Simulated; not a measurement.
Entries from a set of simulations; values are calculated unless marked as measured.

**Re in Pt(111), 2x2: scattering by a point defect**

The cell holds 44 atoms: 43 Pt and 1 Re. Its edges and angles: a = 5.546 Å, b = 5.546 Å, c = 24.958 Å, α = 86.8°, β = 93.2°, γ = 120.0°. It derives from Pt. Regions: lead, 24 atoms (24 Pt); scattering region, 20 atoms (19 Pt and 1 Re). The structure is stacked along c, and the current runs across the ab planes.

| Property | Result |
| --- | --- |
| method | plane-wave DFT, PBE, PAW files; ballistic transport by layer matching (Landauer), zero bias; PAW set soft_1 (and 1 further level or step) |
| program | unnamed code |
| settings of one run | cutoff 420 eV, 5×5×1 k-mesh, Fermi-Dirac occupations, smearing width 0.1 eV, face Pt(111), defect Re, site substitutional, lateral cell 2x2, PAW set soft 1 |
| cost | 2 runs, 17 min in all on 4 threads of Arm Neoverse V1, shared host (the runs of this entry) |
| notes | This run has no spin polarisation although its electron count is odd. Spin-orbit coupling is left out, which matters for Pt and Re. |
| share of channels that pass, rigid | 0.621 |
| area resistance, rigid | 0.301 fΩ m² |
| resistivity per at.% from the area resistance, times 3/4, rigid | 3.98 µΩ cm |

The plane of defects adds 0.30 fΩ m². Scaled to one atomic per cent that is 5.3 µΩ cm as it stands and 4.0 with the factor 3/4 for isotropic scattering on a spherical Fermi surface; with the reflection in place of the resistance taken as linear in the density it would be 2.5. These are rough estimates of the dilute value, not bounds. One Re in each 2x2 cell reflects 38 % of the lead's channels.

[Hosts, paths, dates, database ids (printed as entryN), source tags and the programs' standing remarks are cut or masked in the printed files.]
